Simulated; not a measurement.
# Scatterers in a Na chain started as a zigzag, part 2 of 4

Wanted: T(E), conductance and thermopower of the chain with each of a few defects.

DFT PBE, plane waves, PAW; relaxation of a chain's period (the session's first sound run).

So far. Step 2 (Relaxation of atoms and period): The cell's length comes to 4.509 Å with no moment. That is -19 % against the start, more than a small adjustment.

**3. The wire at its relaxed period**

This step: DFT PBE, plane waves, PAW; channels and complex bands of a perfect chain.

At the relaxed period the Bloch states of the perfect chain are found at each energy: those that move forward count the open channels, and those that decay describe how a disturbance dies away inside the wire itself. An energy step of 0.035 eV is under the 0.039 eV that the program asks for its thermal average at 300 K.

input.yaml

```yaml
crystal:
  lattice:
    - [9.0, 0.0, 0.0]
    - [0.0, 7.5, 0.0]
    - [0.0, 0.0, 4.5085091752]
  atoms:
    - { symbol: Na, position: [0.358966218, 0.5, 0.0] }
    - { symbol: Na, position: [0.641033782, 0.5, 0.5] }
kpoints:
  mp_grid: { grid: [1, 1, 18] }
scf:
  occupations: { method: fermi_dirac, width: 0.05 }
hamiltonian:
  xc: pbe
output:
  transmission:
    e_range: [-2, 2]
    de: 0.035
    kmesh: [1, 1]
    reduced_basis: true
    leads: [[0, 0]]
```

Launch:

```sh
$ dft run input.yaml --threads 4 --pin off --max-ram 8192MiB --backend cpu --events-out ev --progress --plain --runs-dir out
```

Numbers of over 12 decimals in the logs are rounded to 6 here.

The log of the run:

```text
[...]
Crystal: 2 atoms, lattice volume = 304.324 Å³
Basis set: ecut = 420 eV, 5957 PW (Γ)
Bands: 13, of which v1, the nominal top of the filled ones, is band 9 counted from 1 (8 counted from 0)
Symmetry: 8 space group operations
[...]
k-points: 10 of 18
[...]
SCF iter   1: F=—  HF=-2971.978274 eV  |F-HF|=—  |Δ(HF+E_count)|=         —  Δρ=5.38e-4  dr2=9.29e-3  ethr=1.77e-3  ⟨swp⟩=5.3  Hψ=682  notcnv=0
[...]
SCF iter   6: F=-2971.982976 eV  HF=-2971.982976 eV  |F-HF|=5.56e-8  |Δ(HF+E_count)|=   4.22e-6  Δρ=2.61e-6  dr2=3.78e-8  ethr=5.56e-10  ⟨swp⟩=5.6  Hψ=481  notcnv=0
SCF 1 converged in 6 iterations: F = -2971.982976 eV  dr2 = 3.78e-8
[...]
transmission: 6 of 36 steps passed
transmission: 12 of 36 steps passed
[...]
transmission: 36 of 36 steps passed
SCF converged after 6 iterations
Free energy (F): -2971.982976 eV
[...]
Internal energy: -2971.974044 eV  (E = F + TS)
E sigma→0 (E₀):  -2971.978510 eV
Entropy (-TS):   -0.008933 eV (-4.466 meV/atom)
Fermi energy:    -1.104623 eV
[...]
--- Band table (eV; the first three rows and the last of 10) ---
  k-point 0: bands = [... 5 lower, -27.0266, -27.0263, -27.0091, -2.9642, -0.8916, -0.2494, 0.1590, 1.0915]
  k-point 1: bands = [... 5 lower, -27.0287, -27.0243, -27.0092, -2.9409, -0.8687, -0.2273, 0.1810, 1.1143]
  k-point 2: bands = [... 5 lower, -27.0310, -27.0223, -27.0094, -2.8709, -0.8001, -0.1609, 0.2468, 1.1825]
  k-point 9: bands = [... 5 lower, -27.0396, -27.0134, -27.0134, -1.1010, -1.1010, 0.8918, 0.8918, 1.6352]
--- Transmission ---
  basis      : 595 plane waves across, 6 finite elements along
  points     : 1, standing for a mesh of 1 x 1
  filling    : by the input's occupations and mesh, since the crystals that have channels conduct as metals do. If one of these is a semiconductor, that mesh has misplaced its level
  energies   : 115 from -2.000000 to 1.990000 eV about the Fermi level, 0.035000 eV apart; the leads are filled to 0.000000 eV, and channels, transmission and decay are at -0.005000 eV
  crystal 0  : Na2, at the sites [0, 0], period 4.5085 Å: whole cells are its period
    offset         : up to 0.0000 Å between an atom of the period and one for which it stands
    filled         : 3.8 meV under the level at which it is neutral
    channels       : 1.000000e0 a spin
    conductance    : 1.1482e14 S/m² at 300 K; may be off by some 0.0 % by where its bands' edges are placed, 0.0 % from the distance to neutral
```

Wall time 6 s (4 threads of AMD EPYC 9R45, shared host); peak memory 0.6 GiB.

Reading the cycles: dr2 is the Hartree energy of the density residual (eV), the measure of convergence; HF is the Harris–Foulkes estimate of the energy, which meets the free energy F at convergence.

This step gave:

- energy at zero smearing: -2971.9785 eV
- channels at the energy nearest the Fermi level, one spin: 1
- conductance of the lead as this run defines it: 1.000 G₀
- band gap: 0 eV

The open channels of the lead, one spin by energy, zero at the Fermi level:

```
energy (eV)  open channels of the lead, one spin
     -2.000                                    0
     -1.790                                    1
     -1.615                                    1
     -1.405                                    1
     -1.195                                    1
     -0.985                                    1
     -0.810                                    1
     -0.600                                    1
     -0.390                                    1
     -0.215                                    1
     -0.005                                    1
      0.205                                    1
      0.415                                    2
      0.590                                    2
      0.800                                    2
      1.010                                    3
      1.185                                    1
      1.395                                    4
      1.605                                    4
      1.815                                    4
```

The slowest values at each energy, most degenerate partners merged, listed up to 1.5 1/Å. The Im kz of the slowest decaying states by energy, zero at the Fermi level:

```
energy (eV)  decay 1 (Å⁻¹)  decay 2 (Å⁻¹)  decay 3 (Å⁻¹)  decay 4 (Å⁻¹)
    -2.0000          0.190          0.754          0.876          0.945
    -1.7550          0.712          0.838          0.909           1.01
    -1.5100          0.667          0.797          0.871          0.980
    -1.2650          0.618          0.755          0.831          0.948
    -0.9850          0.557          0.704          0.784          0.909
    -0.7400          0.497          0.655          0.740          0.873
    -0.4950          0.429          0.603          0.693          0.836
    -0.2500          0.347          0.546          0.643          0.798
    -0.0050          0.239          0.482          0.589          0.757
     0.2400          0.408          0.529          0.714          0.901
     0.4850          0.316          0.461          0.668          0.863
     0.7650          0.156          0.369          0.611          0.818
     1.0100          0.263          0.557          0.776          0.868
     1.2550         0.0485          0.496          0.732          0.830
     1.5000          0.427          0.685          0.790          0.819
     1.7450          0.344          0.634          0.748          0.779
```

By hand: the program gives 1.1482 × 10^14 S/m² over the cell's cross-section of 67.50 Å² = 6.750 × 10^-19 m², so one cell conducts 7.750 × 10^-5 S. Divided by G0 = 2e²/h = 7.748 × 10^-5 S this is 1.00 G0, a resistance of 12.9 kΩ.

At the computed energy nearest the Fermi level there are 1 channel a spin, and the thermal average gives 1.00 G₀.

**4. Relaxation of the scattering region, 13 atoms**

This step: DFT PBE, plane waves, PAW; relaxation of a junction in a chain, ends held.

System of this step: Na chain started as a zigzag, N placed at the side, top site. The cell holds 13 atoms: 12 Na and 1 N. Cell: a = 9.000 Å, b = 7.500 Å, c = 27.051 Å, α = 90.0°, β = 90.0°, γ = 90.0°. Regions: held atoms, 12 atoms (12 Na); free atoms, 1 atom (1 N). Vacuum lies along a and b. The structure's axis is c.

1 atom at the defect is free to relax, while 12 stay where the perfect chain has them, so that the ends still repeat as a lead.

input.yaml

```yaml
crystal:
  lattice:
    - [9.0, 0.0, 0.0]
    - [0.0, 7.5, 0.0]
    - [0.0, 0.0, 27.0510550513]
  atoms:
    - { symbol: Na, position: [0.358966218, 0.5, 0.0] }
    - { symbol: Na, position: [0.641033782, 0.5, 0.083333333] }
    - { symbol: Na, position: [0.358966218, 0.5, 0.166666667] }
    - { symbol: Na, position: [0.641033782, 0.5, 0.25] }
    - { symbol: Na, position: [0.358966218, 0.5, 0.333333333] }
    - { symbol: Na, position: [0.641033782, 0.5, 0.416666667] }
    - { symbol: Na, position: [0.358966218, 0.5, 0.5] }
    - { symbol: Na, position: [0.641033782, 0.5, 0.583333333] }
    - { symbol: Na, position: [0.358966218, 0.5, 0.666666667] }
    - { symbol: Na, position: [0.641033782, 0.5, 0.75] }
    - { symbol: Na, position: [0.358966218, 0.5, 0.833333333] }
    - { symbol: Na, position: [0.641033782, 0.5, 0.916666667] }
    - { symbol: "N", position: [0.358966218, 0.80652, 0.5], spin: 0.3 }
magnetization:
  spin_polarized: true
kpoints:
  mp_grid: { grid: [1, 1, 3] }
scf:
  occupations: { method: fermi_dirac, width: 0.05 }
hamiltonian:
  xc: pbe
relax:
  constraints: [{ sites: [0, 1, 2, 3, 4, 5, 6, 7, 8, 9, 10, 11] }]
  f_tol: 0.03
  max_steps: 40
```

The log of the run:

```text
[...]
Crystal: 13 atoms, lattice volume = 1825.946 Å³
Basis set: ecut = 420 eV, 35721 PW (Γ), exchange–correlation on 128×108×384 points (8 copies of the dense FFT grid, shifted against one another)
Bands: 70, of which v1, the nominal top of the filled ones, is band 57 counted from 1 (56 counted from 0)
Symmetry: 2 space group operations
[...]
k-points: 2 of 3
[...]
Starting moments: Σ|m| = 0.3 μB on 1 of 13 sites
[...]
SCF iter   1: F=—  HF=-18221.316351 eV  |F-HF|=—  |Δ(HF+E_count)|=         —  Δρ=1.81e-2 (↑1.50e-2 ↓1.81e-2)  dr2=6.74e1  dr2_m=3.89e-2  M=0.007 μB ∫|m|=0.060 μB  β_m=0.30  ethr=3.10e-3  ⟨swp⟩=12.5  Hψ=1378  notcnv=0
[...]
SCF iter   2: F=—  HF=-18229.904859 eV  |F-HF|=—  |Δ(HF+E_count)|=    8.59e0  Δρ=2.49e-2 (↑2.49e-2 ↓2.24e-2)  dr2=2.82e2  dr2_m=2.75e-2  M=0.014 μB ∫|m|=0.022 μB  β_m=0.30  ethr=3.10e-3  ⟨swp⟩=6.5  Hψ=643  notcnv=0  defer=14
[...]
spin=Collinear: LDOS preconditioning applied to the charge; magnetization (m = ρ↑ − ρ↓) channel mixes plain (no charge-response kernel on spin).
SCF iter   3: F=—  HF=-18211.413064 eV  |F-HF|=—  |Δ(HF+E_count)|=    1.85e1  Δρ=4.66e-3 (↑4.66e-3 ↓3.97e-3)  dr2=6.99e0  dr2_m=2.07e-2  M=0.342 μB ∫|m|=0.409 μB  β_m=1.00  ethr=3.10e-3  ⟨swp⟩=5.2  Hψ=526  notcnv=0
[...]
SCF iter  22: F=-18211.701461 eV  HF=-18211.701461 eV  |F-HF|=3.25e-7  |Δ(HF+E_count)|=   1.29e-5  Δρ=8.68e-6 (↑5.02e-6 ↓8.68e-6)  dr2=3.51e-6  dr2_m=4.14e-7  M=2.279 μB ∫|m|=2.435 μB  ethr=1.99e-8  ⟨swp⟩=4.8  Hψ=738  notcnv=0
SCF 1 converged in 22 iterations: F = -18211.701461 eV  dr2 = 3.51e-6
[...]
relax step   1: F+E_penalty+E_count = -18211.70146061 eV  Δ(F+E_penalty+E_count) = +0.000e0 eV  max|allowed force component| = 5.547e-2 eV/Å  Δτ_max = 0.0000 Å  (22 SCF iters, dr2 threshold 2.25e-5 eV, accepted)
[...]
SCF iter   9: F=-18211.703596 eV  HF=-18211.703596 eV  |F-HF|=6.66e-8  |Δ(HF+E_count)|=   5.98e-7  Δρ=1.01e-6 (↑8.63e-7 ↓1.01e-6)  dr2=6.06e-8  dr2_m=2.38e-9  M=2.278 μB ∫|m|=2.435 μB  ethr=8.85e-11  ⟨swp⟩=3.8  Hψ=1016  notcnv=0
SCF 2 converged in 9 iterations: F = -18211.703596 eV  dr2 = 6.06e-8
relax step   2: F+E_penalty+E_count = -18211.70359587 eV  Δ(F+E_penalty+E_count) = -2.135e-3 eV  max|allowed force component| = 4.291e-2 eV/Å  Δτ_max = 0.0455 Å  (9 SCF iters, accepted)
SCF iter   1: F=—  HF=-18211.377157 eV  |F-HF|=—  |Δ(HF+E_count)|=         —  Δρ=4.03e-3 (↑3.66e-3 ↓4.03e-3)  dr2=2.43e-1  dr2_m=1.56e-1  M=2.272 μB ∫|m|=2.434 μB  β_m=0.30  ethr=2.19e-3  ⟨swp⟩=4.0  Hψ=494  notcnv=0
[...]
SCF iter  16: F=-18211.712288 eV  HF=-18211.712288 eV  |F-HF|=1.53e-8  |Δ(HF+E_count)|=   2.02e-8  Δρ=6.97e-7 (↑2.11e-7 ↓6.97e-7)  dr2=1.90e-8  dr2_m=2.53e-9  M=2.269 μB ∫|m|=2.425 μB  ethr=8.85e-11  ⟨swp⟩=4.0  Hψ=575  notcnv=0
SCF 3 converged in 16 iterations: F = -18211.712288 eV  dr2 = 1.90e-8
relax step   3: F+E_penalty+E_count = -18211.71228847 eV  Δ(F+E_penalty+E_count) = -8.693e-3 eV  max|allowed force component| = 1.308e-1 eV/Å  Δτ_max = 0.1953 Å  (16 SCF iters, accepted)
[... from here on, the SCF cycles and remarks between the steps are left out ...]
relax step   4: F+E_penalty+E_count = -18211.72469573 eV  Δ(F+E_penalty+E_count) = -1.241e-2 eV  max|allowed force component| = 2.402e-1 eV/Å  Δτ_max = 0.1974 Å  (11 SCF iters, dr2 threshold 1.02e-5 eV, accepted)
relax step   5: F+E_penalty+E_count = -18211.74874414 eV  Δ(F+E_penalty+E_count) = -2.405e-2 eV  max|allowed force component| = 3.036e-1 eV/Å  Δτ_max = 0.1931 Å  (9 SCF iters, dr2 threshold 5.77e-5 eV, accepted)
relax step   6: F+E_penalty+E_count = -18211.79249696 eV  Δ(F+E_penalty+E_count) = -4.375e-2 eV  max|allowed force component| = 3.269e-1 eV/Å  Δτ_max = 0.1946 Å  (9 SCF iters, dr2 threshold 9.22e-5 eV, accepted)
relax step   7: F+E_penalty+E_count = -18211.86156764 eV  Δ(F+E_penalty+E_count) = -6.907e-2 eV  max|allowed force component| = 3.111e-1 eV/Å  Δτ_max = 0.1985 Å  (10 SCF iters, dr2 threshold 1.00e-4 eV, accepted)
relax step   8: F+E_penalty+E_count = -18211.96356462 eV  Δ(F+E_penalty+E_count) = -1.020e-1 eV  max|allowed force component| = 4.882e-1 eV/Å  Δτ_max = 0.1952 Å  (16 SCF iters, dr2 threshold 8.77e-5 eV, accepted)
relax step   9: F+E_penalty+E_count = -18212.09113519 eV  Δ(F+E_penalty+E_count) = -1.276e-1 eV  max|allowed force component| = 6.603e-1 eV/Å  Δτ_max = 0.1902 Å  (12 SCF iters, dr2 threshold 1.00e-4 eV, accepted)
relax step  10: F+E_penalty+E_count = -18212.24930280 eV  Δ(F+E_penalty+E_count) = -1.582e-1 eV  max|allowed force component| = 7.408e-1 eV/Å  Δτ_max = 0.1969 Å  (11 SCF iters, dr2 threshold 1.00e-4 eV, accepted)
relax step  11: F+E_penalty+E_count = -18212.42363575 eV  Δ(F+E_penalty+E_count) = -1.743e-1 eV  max|allowed force component| = 7.637e-1 eV/Å  Δτ_max = 0.1959 Å  (10 SCF iters, dr2 threshold 1.00e-4 eV, accepted)
relax step  12: F+E_penalty+E_count = -18212.60917195 eV  Δ(F+E_penalty+E_count) = -1.855e-1 eV  max|allowed force component| = 8.158e-1 eV/Å  Δτ_max = 0.2000 Å  (10 SCF iters, dr2 threshold 1.00e-4 eV, accepted)
relax step  13: F+E_penalty+E_count = -18212.79328078 eV  Δ(F+E_penalty+E_count) = -1.841e-1 eV  max|allowed force component| = 8.429e-1 eV/Å  Δτ_max = 0.1940 Å  (11 SCF iters, dr2 threshold 1.00e-4 eV, accepted)
relax step  14: F+E_penalty+E_count = -18212.97921178 eV  Δ(F+E_penalty+E_count) = -1.859e-1 eV  max|allowed force component| = 8.143e-1 eV/Å  Δτ_max = 0.1950 Å  (9 SCF iters, dr2 threshold 1.00e-4 eV, accepted)
relax step  15: F+E_penalty+E_count = -18213.15752713 eV  Δ(F+E_penalty+E_count) = -1.783e-1 eV  max|allowed force component| = 7.624e-1 eV/Å  Δτ_max = 0.1950 Å  (11 SCF iters, dr2 threshold 1.00e-4 eV, accepted)
relax step  16: F+E_penalty+E_count = -18213.31538411 eV  Δ(F+E_penalty+E_count) = -1.579e-1 eV  max|allowed force component| = 6.323e-1 eV/Å  Δτ_max = 0.2000 Å  (9 SCF iters, dr2 threshold 1.00e-4 eV, accepted)
relax step  17: F+E_penalty+E_count = -18213.43428697 eV  Δ(F+E_penalty+E_count) = -1.189e-1 eV  max|allowed force component| = 4.572e-1 eV/Å  Δτ_max = 0.2000 Å  (9 SCF iters, dr2 threshold 1.00e-4 eV, accepted)
relax step  18: F+E_penalty+E_count = -18213.51187353 eV  Δ(F+E_penalty+E_count) = -7.759e-2 eV  max|allowed force component| = 2.789e-1 eV/Å  Δτ_max = 0.2000 Å  (9 SCF iters, dr2 threshold 1.00e-4 eV, accepted)
relax step  19: F+E_penalty+E_count = -18213.55333264 eV  Δ(F+E_penalty+E_count) = -4.146e-2 eV  max|allowed force component| = 1.262e-1 eV/Å  Δτ_max = 0.2000 Å  (9 SCF iters, dr2 threshold 2.89e-5 eV, accepted)
relax step  20: F+E_penalty+E_count = -18213.56535333 eV  Δ(F+E_penalty+E_count) = -1.202e-2 eV  max|allowed force component| = 1.016e-2 eV/Å  Δτ_max = 0.1756 Å  (10 SCF iters, dr2 threshold 3.26e-6 eV, accepted)
[...]
SCF iter   5: F=-18213.565353 eV  HF=-18213.565354 eV  |F-HF|=8.77e-9  |Δ(HF+E_count)|=   4.46e-8  Δρ=5.56e-7 (↑2.60e-7 ↓5.56e-7)  dr2=1.55e-8  dr2_m=1.72e-9  M=1.043 μB ∫|m|=1.485 μB  ethr=3.96e-11  ⟨swp⟩=2.5  Hψ=668  notcnv=0
SCF 21 converged in 5 iterations: F = -18213.565353 eV  dr2 = 1.55e-8
relax step  21: F+E_penalty+E_count = -18213.56535349 eV  Δ(F+E_penalty+E_count) = -1.633e-7 eV  max|allowed force component| = 1.027e-2 eV/Å  Δτ_max = 0.0000 Å  (5 SCF iters, accepted)
SCF converged after 5 iterations
Magnetization: 1.0431 μB (57.0216 up, 55.9784 down)
Absolute magnetization: 1.4868 μB (∫|ρ↑−ρ↓|, with the PAW one-centre terms)
[...]
Per-site moments (μB) at R_I (Å): [(-0.000774165, 1.400448), (-0.00411305, 1.400448), (-0.00190785, 1.400448), (-0.00462023, 1.400448), (0.00284708, 1.400448), (-0.00126731, 0.938535), (-0.00509775, 0.920206), (-0.00126731, 0.938535), (0.00284708, 1.400448), (-0.00462023, 1.400448), (-0.00190785, 1.400448), (-0.00411305, 1.400448), (0.884820, 0.920206)]
Free energy (F): -18213.565353 eV
[...]
Internal energy: -18213.547633 eV  (E = F + TS)
E sigma→0 (E₀):  -18213.556493 eV
Entropy (-TS):   -0.017721 eV (-1.363 meV/atom)
Fermi energy:    -1.238362 eV
[...]
--- Forces (eV/Å), atoms counted from 1 ---
  atom   1  Na    -0.00064074    -0.00000285     0.00000000
  atom   2  Na    -0.00187553     0.00000627     0.00850025
  atom   3  Na     0.00631584     0.00002005    -0.00314812
  atom   4  Na     0.00371142    -0.00013228     0.00867260
  atom   5  Na    -0.06804801    -0.00033572     0.02167836
  atom   6  Na     0.13269237     0.00451165     0.15866379
  atom   7  Na    -0.14530949     0.00214374     0.00000000
  atom   8  Na     0.13269237     0.00451165    -0.15866379
  atom   9  Na    -0.06804801    -0.00033572    -0.02167836
  atom  10  Na     0.00371142    -0.00013228    -0.00867260
  atom  11  Na     0.00631584     0.00002005     0.00314812
  atom  12  Na    -0.00187553     0.00000627    -0.00850025
  atom  13  N      0.00033980    -0.01026530     0.00000000
  max |Σ_I F_I| component: 1.82e-5 eV/Å
--- Relaxed structure (21 steps of the walk, 21 accepted, 0 SCFs on fresh bases) ---
  F+E_penalty+E_count = -18213.56535349 eV   max|allowed force component| = 1.027e-2 eV/Å
  atoms:
    - { symbol: Na, position: [0.358966218, 0.5, 0.0] }
    - { symbol: Na, position: [0.641033782, 0.5, 0.083333333] }
    - { symbol: Na, position: [0.358966218, 0.5, 0.166667] }
    - { symbol: Na, position: [0.641033782, 0.5, 0.25] }
    - { symbol: Na, position: [0.358966218, 0.5, 0.333333333] }
    - { symbol: Na, position: [0.641033782, 0.5, 0.416666667] }
    - { symbol: Na, position: [0.358966218, 0.5, 0.5] }
    - { symbol: Na, position: [0.641033782, 0.5, 0.583333333] }
    - { symbol: Na, position: [0.358966218, 0.5, 0.666666667] }
    - { symbol: Na, position: [0.641033782, 0.5, 0.75] }
    - { symbol: Na, position: [0.358966218, 0.5, 0.833333333] }
    - { symbol: Na, position: [0.641033782, 0.5, 0.916666667] }
    - { symbol: N, position: [0.606827, 0.502132, 0.5] }
```

Run time: 2 min. Hardware: 4 threads; peak memory 2.5 GiB.

Relaxation path:

```
step  energy less that of the first step (eV)  largest force component (eV/Å)
   1                                   0.0000                          0.0555
   2                                  -0.0021                          0.0429
   3                                  -0.0108                          0.1308
   4                                  -0.0232                          0.2402
   5                                  -0.0473                          0.3036
   6                                  -0.0910                          0.3269
   7                                  -0.1601                          0.3111
   8                                  -0.2621                          0.4882
   9                                  -0.3897                          0.6603
  10                                  -0.5478                          0.7408
  11                                  -0.7222                          0.7637
  12                                  -0.9077                          0.8158
  13                                  -1.0918                          0.8429
  14                                  -1.2778                          0.8143
  15                                  -1.4561                          0.7624
  16                                  -1.6139                          0.6323
  17                                  -1.7328                          0.4572
  18                                  -1.8104                          0.2789
  19                                  -1.8519                          0.1262
  20                                  -1.8639                          0.0102
  21                                  -1.8639                          0.0103
```

Forces are held to the 2 operations that the run works with; a distortion that breaks them can't arise in this run.

The atoms that moved most (Å):

```
atom     dx      dy     dz  length
 N13  2.231  -2.283  0.000   3.192
```

Final coordinates:

```
Na N
1.0
     9.00000    0.00000    0.00000
     0.00000    7.50000    0.00000
     0.00000    0.00000   27.05106
Na N
12 1
Direct
  0.35897 0.50000 0.00000
  0.64103 0.50000 0.08333
  0.35897 0.50000 0.16667
  0.64103 0.50000 0.25000
  0.35897 0.50000 0.33333
  0.64103 0.50000 0.41667
  0.35897 0.50000 0.50000
  0.64103 0.50000 0.58333
  0.35897 0.50000 0.66667
  0.64103 0.50000 0.75000
  0.35897 0.50000 0.83333
  0.64103 0.50000 0.91667
  0.60683 0.50213 0.50000
```

Numbers from this step:

```
energy at zero smearing : -18213.5565 eV
total moment            : 1.043 μB
absolute moment         : 1.487 μB
```

Site moment by atom:

```
atom  site moment (μB)
 Na1            -0.001
 Na2            -0.004
 Na3            -0.002
 Na4            -0.005
 Na5             0.003
 Na6            -0.001
 Na7            -0.005
 Na8            -0.001
 Na9             0.003
Na10            -0.005
Na11            -0.002
Na12            -0.004
 N13             0.885
```

The largest force component on a free atom ends at 0.010 eV/Å, under the limit of 0.03. N ends nearest to Na at 2.23 Å, Na at 2.28 Å and Na at 2.28 Å; its sphere holds +0.88 μB.

(Continued in part 3 of 4.)

[Logs are printed without paths, hosts, clocks, repeated set-up lines and the standing remarks that a program may print on its own settings, such as how far it seeks lower states.]

[Hosts, paths, dates, database ids (printed as entryN), source tags and the programs' standing remarks are cut or masked in the printed files.]
